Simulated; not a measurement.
# 1T-NbSSe monolayer in a perpendicular field, part 2 of 2

Aim: how the 1T-NbSSe monolayer screens a field along its normal, and what the field does to its bands. A positive field points along +c.

Plane-wave DFT, PBE-D3(BJ), built-in PAW (set soft_1); PAW set soft_1.

So far. Step 2 (Relaxing the slab): The lattice constant a goes from 3.405 to 3.391 Å.

## (3) Atoms held, field 0

A sawtooth potential applies the field, turning back in the middle of the vacuum. With the dipole correction the typed value is the field outside the slab. The induced dipole is small, so the SCF threshold is tight.

The cell differs from the one that the last finished run ended in (c 37.963 → 21.227 Å).

Input file input.yaml:

```yaml
crystal:
  lattice:
    - [3.390941334, 0.0, 0.0]
    - [-1.695470667, 2.936641338, 0.0]
    - [0.0, 0.0, 21.227066107]
  atoms:
    - { symbol: Se, position: [0.6666666667, 0.3333333333, 0.4239869963] }
    - { symbol: Nb, position: [0.0, 0.0, 0.5049502998] }
    - { symbol: S, position: [0.3333333333, 0.6666666667, 0.5760130037] }
kpoints:
  mp_grid: { grid: [18, 18, 1] }
  band_path:
    path: [[0, 0, 0], [0.5, 0, 0], [0.33333333, 0.33333333, 0], [0, 0, 0]]
    npoints: 16
hamiltonian:
  xc: pbe
  dispersion: d3bj
  pseudopotentials: { kind: paw, paw: { folder: soft_1 } }
scf:
  occupations: { method: fermi_dirac, width: 0.02585 }
  convergence: { dr2_threshold: 1.0e-10 }
efield:
  axis: 3
  dipole_correction: true
  ramp_position: 0.97
  ramp_width: 0.06
  amplitude: 0
output:
  dos: { projected: true, e_range: [-6, 5] }
  write_potential: true
  write_density: true
  volumetric_format: npy
  elf: true
```

On the command line:

```console
$ dft run input.yaml --threads 2 --pin off --max-ram 3072MiB --backend cpu --events-out ev --progress --plain --runs-dir out
```

Numbers of over 12 decimals in the logs are rounded to 6 here.

Log:

```text
[...]
Crystal: 3 atoms, lattice volume = 211.379 Å³
Basis set: ecut = 420 eV, 4163 PW (Γ)
Bands: 22, of which v1, the nominal top of the filled ones, is band 18 counted from 1 (17 counted from 0)
Symmetry: 6 space group operations
[...]
k-points: 37 of 324 (time reversal used)
[...]
SCF iter   1: F=—  HF=-10928.741178 eV  |F-HF|=—  |Δ(HF+E_count)|=         —  Δρ=4.08e-2  dr2=6.42e0  ethr=3.10e-3  p=0.000 e·Å  D=7.59e-7 V/Å  ΔV_dip=-0.00 eV  dr2_dipole=7.93e-3  V_vac-E_F(+/−)=5.39/5.39 eV  ⟨swp⟩=11.0  Hψ=5138  notcnv=0
efield: sawtooth ramp at fractional position 0.9700 (set: `efield.ramp_position`, or a place that a band, a saddle search or an elastic batch's reference lends), width 0.0600; the density the first Hamiltonian is built on has a dipole p = 0.000 e·Å; the dipole correction subtracts the counter field D = 7.59e-7 V/Å, which shifts the + side's vacuum level by -0.00 eV against the − side's; the planar-averaged density in the ramp window peaks in size at 8.5e-6 e/Å³
[...]
SCF iter   2: F=—  HF=-10927.373942 eV  |F-HF|=—  |Δ(HF+E_count)|=    1.37e0  Δρ=2.15e-2  dr2=1.08e0  ethr=3.10e-3  p=-0.005 e·Å  D=-4.61e-3 V/Å  ΔV_dip=0.10 eV  dr2_dipole=1.12e-2  V_vac-E_F(+/−)=4.64/4.54 eV  ⟨swp⟩=3.2  Hψ=2272  notcnv=0  defer=3
[...]
SCF iter  11: F=-10927.189350 eV  HF=-10927.189350 eV  |F-HF|=9.64e-11  |Δ(HF+E_count)|=  3.11e-10  Δρ=1.48e-7  dr2=3.65e-11  ethr=1.00e-12  p=-0.024 e·Å  D=-2.09e-2 V/Å  ΔV_dip=0.44 eV  dr2_dipole=1.76e-13  V_vac-E_F(+/−)=5.29/4.85 eV  ⟨swp⟩=5.7  Hψ=2887  notcnv=0
SCF 1 converged in 11 iterations: F = -10927.189350 eV  dr2 = 3.65e-11
[...]
NSCF: frozen V_eff on 49 k-points
efield: sawtooth ramp at fractional position 0.9700 (kept from the solve that this one continues, or follows in the run), width 0.0600; the density the first Hamiltonian is built on has a dipole p = -0.024 e·Å; the dipole correction subtracts the counter field D = -2.09e-2 V/Å, which shifts the + side's vacuum level by +0.44 eV against the − side's; the planar-averaged density in the ramp window peaks in size at 8.5e-6 e/Å³
WARN: The output density's exchange-correlation potential varies sharply where the density is thin. Do not read a vacuum level from v_tot or v_xc, or from such a field of the output density. On a cell that repeats whose density bears no net charge and no dipole along the vacuum's axis use v_es (v_loc + v_h of the components); under efield.dipole_correction with no amplitude use v_es + v_field, which holds any externa [...]
SCF converged after 11 iterations
Free energy (F): -10927.189350 eV
[...]
Internal energy: -10927.186103 eV  (E = F + TS)
E sigma→0 (E₀):  -10927.187727 eV
Entropy (-TS):   -0.003247 eV (-1.082 meV/atom)
Fermi energy:    -0.509021 eV
Dipole field:    D = -0.020889 V/Å  (p = -0.024401 e·Å, saw-weighted, corrected)
Work function:   Φ+ = 5.2904 eV   Φ− = 4.8470 eV
Levels:          The Fermi level and band energies are counted from a zero that moves with the ramp; work functions are not
[...]
--- Band table (eV; the first three rows and the last of 37) ---
  k-point 0: bands = [... 14 lower, -2.9226, -0.4986, -0.4986, -0.4301, -0.4301, -0.2976, 3.2702, 3.2702]
  k-point 1: bands = [... 14 lower, -2.7524, -1.0819, -0.8946, -0.3784, -0.0327, 0.0204, 3.0690, 3.2450]
  k-point 2: bands = [... 14 lower, -2.5038, -1.8557, -1.2825, -0.4540, 0.3179, 0.3575, 2.6938, 3.1933]
  k-point 36: bands = [... 14 lower, -3.7685, -3.6948, -3.5952, 0.8045, 0.8225, 0.9191, 3.2949, 3.4284]
```

Elapsed: 13 s, on 2 threads of Arm Neoverse V2, shared host; peak memory 0.51 GiB.

The column dr2 measures how far the density is from self-consistency, as an energy; F and HF (Harris–Foulkes) agree once it is small.

This step gave:

| Item | Value |
| --- | --- |
| energy at zero smearing | -10927.1877 eV |
| work function, upper face | 5.290 eV |
| work function, lower face | 4.847 eV |
| dipole along the normal | -0.02440 e·Å |
| step between the vacuum levels | 0.4434 eV |

Running mean over a fixed 2.5 Å (it still follows the layers) of the planar mean; the ramp of the sawtooth is left out. Electron's electrostatic potential energy less the Fermi level against z:

```csv
z (Å),electron's electrostatic potential energy less the Fermi level (eV)
3.0,4.85
3.5,4.85
4.0,4.85
4.5,4.85
5.0,4.85
5.5,4.84
6.0,4.81
6.5,4.69
7.0,4.11
7.5,2.70
8.0,1.14
8.5,-0.704
9.0,-3.01
9.5,-6.33
10.0,-8.65
10.5,-9.61
11.0,-10.2
11.5,-9.89
12.0,-6.77
12.5,-3.11
13.0,-0.526
13.5,2.03
14.0,4.21
14.5,5.07
15.0,5.25
15.5,5.28
16.0,5.29
16.5,5.29
17.0,5.29
17.5,5.29
18.0,5.29
```

The density of states has structure finer than the step of the table below, so its rows give means over 0.25 eV, whole bins alone (the curve runs from -6 to 1.99 eV). Peaks (eV: height): -4.590: 6.94, -4.320: 4.70, -3.740: 8.68, -3.460: 15.0, -3.240: 7.09, -3.160: 6.86, -2.420: 7.46.

Table of density of states by energy, zero at the Fermi level; means over each step:

energy (eV), density of states (states/eV a cell) and a bar from the least value:
```
    -5.75        0.9 ##
    -5.50        1.2 ####
    -5.25        1.8 #########
    -5.00        2.0 ##########
    -4.75        3.5 #####################
    -4.50        3.5 ####################
    -4.25        2.0 ##########
    -4.00        2.1 ##########
    -3.75        4.6 #############################
    -3.50        4.1 #########################
    -3.25        4.8 ##############################
    -3.00        1.7 ########
    -2.75        1.6 #######
    -2.50        3.1 ##################
    -2.25        2.8 ################
    -2.00        2.3 ############
    -1.75        1.9 #########
    -1.50        1.8 #########
    -1.25        1.0 ###
    -1.00        0.6 
    -0.75        1.0 ###
    -0.50        1.2 ####
    -0.25        1.4 #####
     0.00        2.4 #############
     0.25        1.2 ####
     0.50        0.9 ##
     0.75        1.2 ####
     1.00        2.7 ###############
     1.25        2.2 ############
     1.50        2.1 ###########
     1.75        2.4 #############
```

Projected DOS per atom over height of the atomic layer and energy from the Fermi level. Layers: Se Nb S from below.

Ten even steps from '0' (0.13 states/eV) to '9' (2.09 states/eV), each cell a mean:
```
090
170
261
130
020
061
030
020
000
311
412
514
614
212
589
446
233
324
656
123
111
000
```
Columns: height of the atomic layer (Å) from 9 to 12.2 (not evenly spaced); rows upwards: energy from the Fermi level (eV) from -5.96 to 1.96.

Electronic bands along the path, in eV, zero at the Fermi level:

```csv
point,band 14,band 15,band 16,band 17,band 18,band 19,band 20,band 21
Γ,-3.24,-2.41,0.01,0.01,0.08,0.08,0.21,3.78
halfway,-3.55,-3.10,-1.85,-1.34,-0.45,1.34,1.49,3.14
M,-3.96,-3.37,-2.42,-1.27,-1.03,1.96,2.53,4.04
halfway,-3.76,-3.48,-2.92,-2.48,0.12,1.82,2.17,3.37
K,-4.59,-3.26,-3.19,-3.09,1.31,1.33,1.43,3.80
halfway,-4.00,-2.99,-2.50,-1.67,0.18,0.81,1.96,3.00
Γ,-3.24,-2.41,0.01,0.01,0.08,0.08,0.21,3.78
```

Electrostatic potential energy in the ca plane at fractional y = 0.000, with atoms of Nb within 0.2 Å of it. With pseudopotentials it is smooth inside the atoms' cores, unlike the true potential.

Ten even steps from '0' (-43 eV) to '9' (5 eV), each cell a mean:
```
99999999999999998610002799999999999999999999
99999999999999998741015899999999999999999999
99999999999999888876568889999999999999999999
99999999999999877888888888999999999999999999
99999999999998777888888878999999999999999999
99999999999999888887778888999999999999999999
99999999999999988863247899999999999999999999
99999999999999998720003799999999999999999999
99999999999999998600001799999999999999999999
```
Columns run along c (16.0 Å, from fractional 0.16 to 0.92 of the cell; values clipped at the 3rd and 97th percentile), rows up along a (3.4 Å). Atoms in or near the plane, at fractional coordinates: Nb at (0.50, 0.00).

ELF in the ca plane at fractional y = 0.000, with atoms of Nb within 0.2 Å of it. It is the smooth field of the valence electrons, not physical close to the nuclei.

Ten even steps from '0' (0.00) to '9' (0.78), each cell a mean:
```
00000000000000122278686211000000000000000000
00000000000012454348873344210000000000000000
00000000000246788632324788642000000000000000
00000000002478999852247999864100000000000000
00000000002579999863357999974100000000000000
00000000001368888742225899753100000000000000
00000000000124666435643466421000000000000000
00000000000001233269885222100000000000000000
00000000000000111286277211000000000000000000
```
Columns run along c (16.0 Å, from fractional 0.16 to 0.92 of the cell), rows up along a (3.4 Å). Atoms in or near the plane, at fractional coordinates: Nb at (0.50, 0.00).

Valence density in the ca plane at fractional y = 0.000, with atoms of Nb within 0.2 Å of it. It is the smooth field of the valence electrons, not physical close to the nuclei.

Values in e/Å³, 5 rows by 16 columns, each cell a mean:
```
0.0 0.0 0.0 0.0 0.0 0.1 1.0 3.6 0.6 0.1 0.0 0.0 0.0 0.0 0.0 0.0
0.0 0.0 0.0 0.0 0.1 0.3 0.3 0.5 0.4 0.2 0.0 0.0 0.0 0.0 0.0 0.0
0.0 0.0 0.0 0.0 0.1 0.4 0.3 0.2 0.4 0.3 0.0 0.0 0.0 0.0 0.0 0.0
0.0 0.0 0.0 0.0 0.1 0.2 0.4 1.1 0.4 0.1 0.0 0.0 0.0 0.0 0.0 0.0
0.0 0.0 0.0 0.0 0.0 0.1 1.3 4.4 0.7 0.1 0.0 0.0 0.0 0.0 0.0 0.0
```
Columns run along c (16.0 Å, from fractional 0.16 to 0.92 of the cell), rows up along a (3.4 Å). Atoms in or near the plane, at fractional coordinates: Nb at (0.50, 0.00).

The work function of the upper face is 5.29 eV.

## (4) Atoms held, field 0.1 V/Å

input.yaml: that of step 3 with these lines changed.

```diff
@@ -24,7 +24,6 @@
   dipole_correction: true
-  ramp_position: 0.97
-  ramp_width: 0.06
-  amplitude: 0
+  ramp_position: 0.9411
+  ramp_width: 0.1107
+  amplitude: 0.1
 output:
-  dos: { projected: true, e_range: [-6, 5] }
   write_potential: true
@@ -32,2 +31 @@
   volumetric_format: npy
-  elf: true
```

Log:

```text
[...]
Crystal: 3 atoms, lattice volume = 211.379 Å³
Basis set: ecut = 420 eV, 4163 PW (Γ)
Bands: 22, of which v1, the nominal top of the filled ones, is band 18 counted from 1 (17 counted from 0)
Symmetry: 6 space group operations
[...]
k-points: 37 of 324 (time reversal used)
[...]
--- Band table (eV; the first three rows and the last of 37) ---
  k-point 0: bands = [... 14 lower, -2.9262, -0.4969, -0.4969, -0.4304, -0.4304, -0.2922, 3.2714, 3.2714]
  k-point 1: bands = [... 14 lower, -2.7554, -1.0813, -0.8940, -0.3749, -0.0320, 0.0230, 3.0672, 3.2462]
  k-point 2: bands = [... 14 lower, -2.5058, -1.8563, -1.2822, -0.4505, 0.3200, 0.3583, 2.6932, 3.1946]
  k-point 36: bands = [... 14 lower, -3.7560, -3.7042, -3.5931, 0.8035, 0.8230, 0.9202, 3.2939, 3.4328]
[key lines of the parts left out:]
SCF converged after 11 iterations
Free energy (F): -10927.188367 eV
Fermi energy:    -0.506700 eV
Dipole field:    D = 0.004053 V/Å  (p = 0.004735 e·Å, saw-weighted, corrected)
```

It took 13 s on 2 threads; peak memory 0.48 GiB.

The dipole is 0.00473 e·Å, 0.0291 e·Å from its value without field.

## (5) Single point, field -0.1 V/Å

input.yaml: that of step 4 with these lines changed.

```diff
@@ -26,3 +26,3 @@
   ramp_width: 0.1107
-  amplitude: 0.1
+  amplitude: -0.1
 output:
```

Log:

```text
[...]
Crystal: 3 atoms, lattice volume = 211.379 Å³
Basis set: ecut = 420 eV, 4163 PW (Γ)
Bands: 22, of which v1, the nominal top of the filled ones, is band 18 counted from 1 (17 counted from 0)
Symmetry: 6 space group operations
[...]
k-points: 37 of 324 (time reversal used)
[...]
--- Band table (eV; the first three rows and the last of 37) ---
  k-point 0: bands = [... 14 lower, -2.9167, -0.4981, -0.4981, -0.4275, -0.4275, -0.3008, 3.2714, 3.2714]
  k-point 1: bands = [... 14 lower, -2.7472, -1.0802, -0.8929, -0.3795, -0.0312, 0.0201, 3.0714, 3.2462]
  k-point 2: bands = [... 14 lower, -2.4997, -1.8526, -1.2805, -0.4552, 0.3179, 0.3590, 2.6953, 3.1943]
  k-point 36: bands = [... 14 lower, -3.7788, -3.6831, -3.5949, 0.8077, 0.8243, 0.9203, 3.2981, 3.4262]
[key lines of the parts left out:]
SCF converged after 11 iterations
Free energy (F): -10927.193246 eV
Fermi energy:    -0.509030 eV
Dipole field:    D = -0.045819 V/Å  (p = -0.053524 e·Å, saw-weighted, corrected)
```

Run time: 12 s. Hardware: 2 threads; peak memory 0.49 GiB.

The dipole is -0.0535 e·Å, -0.0291 e·Å from its value without field.

## (6) Response, atoms held

This step: plane-wave DFT, PBE-D3(BJ), built-in PAW (set soft_1); response to a field along the normal, atoms held; PAW set soft_1.

The dipoles give the slope, and the difference of two potentials shows where the field is screened.

This step gave:

* equivalent conductor thickness p/(ε₀AE): 5.293 Å
* distance between the outer atoms: 3.227 Å

The dipole of the cell by applied field:

```csv
applied field (V/Å),dipole of the cell (e·Å)
-0.1000,-0.0535
0.0000,-0.0244
0.1000,0.00473
```

Local field over the applied field, running mean. From the potentials at -0.1 and 0.1 V/Å; running mean over 2.5 Å. The local field over applied field by z:

```csv
z (Å),local field over applied field
4.13,0.999
4.42,0.999
4.86,0.997
5.16,0.994
5.60,0.984
5.90,0.971
6.19,0.947
6.63,0.883
6.93,0.813
7.22,0.724
7.67,0.572
7.96,0.467
8.40,0.309
8.70,0.214
8.99,0.138
9.43,0.0712
9.73,0.0522
10.02,0.0417
10.47,0.0335
10.76,0.0365
11.20,0.0538
11.50,0.0699
11.79,0.0970
12.23,0.179
12.53,0.262
12.82,0.361
13.27,0.519
13.56,0.624
14.00,0.773
14.30,0.855
14.59,0.914
15.04,0.964
15.33,0.981
15.63,0.990
16.07,0.996
16.36,0.998
16.80,0.999
17.10,1.000
```

Electrons, planar mean, per unit field. Table of induced electron density by z:

```csv
z (Å),induced electron density (e/Å³ per V/Å)
4.13,2.4e-6
4.57,6.9e-6
5.01,1.9e-5
5.45,5.2e-5
5.90,1.4e-4
6.34,3.4e-4
6.78,8.0e-4
7.22,0.00174
7.67,0.00314
8.11,0.00353
8.55,0.00148
8.99,7.5e-4
9.43,7.6e-4
9.88,-5.2e-4
10.32,-8.3e-4
10.91,5.6e-4
11.35,3.7e-4
11.79,-6.5e-4
12.23,-5.9e-4
12.68,-0.00220
13.12,-0.00386
13.56,-0.00278
14.00,-0.00135
14.45,-5.6e-4
14.89,-2.2e-4
15.33,-8.1e-5
15.77,-2.9e-5
16.22,-1.0e-5
16.66,-3.4e-6
17.10,-1.2e-6
```

By hand: between -0.1 and 0.1 V/Å the dipole changes by 0.05826 e·Å, a slope of 0.2913 e·Å²/V. A perfect conductor of thickness t has p = ε₀AEt, so t = 180.95 × 0.2913 / 9.958 = 5.29 Å (e/ε₀ = 180.95 V·Å, A in Å²).

The induced dipole is that of a conductor 5.29 Å thick.

## (7) Outcome

| Item | Value |
| --- | --- |
| gap without field | none |
| work function, upper face | 5.29 eV |
| step between the vacuum levels | 0.443 eV |
| equivalent conductor thickness, atoms held | 5.29 Å |

What this shows: The induced dipole equals that of a perfect conductor 5.29 Å thick, while the outer atoms lie 3.23 Å apart. The two faces differ: the vacuum level above lies 0.44 eV higher than the one below. There is no gap over 0.03 eV, with or without the field. The first relaxation ran with spin and lost its moment, and the later runs have none; other magnetic states were not tried. Spin-orbit coupling is left out.

[Logs are printed without paths, hosts, clocks, repeated set-up lines and the standing remarks that a program may print on its own settings, such as how far it seeks lower states.]

[Hosts, paths, dates, database ids (printed as entryN), source tags and the programs' standing remarks are cut or masked in the printed files.]

[Maps of the electrostatic potential energy from the program leave out the sawtooth potential of an applied field or a dipole correction, so their vacuum need not be flat; planar profiles and work functions include it.]

[The density of states shown here was stored with 400 of the rows of the run's finer table, so its peaks can read low, often by over a quarter, or be missed, and its means over a window can be off by a tenth or more.]
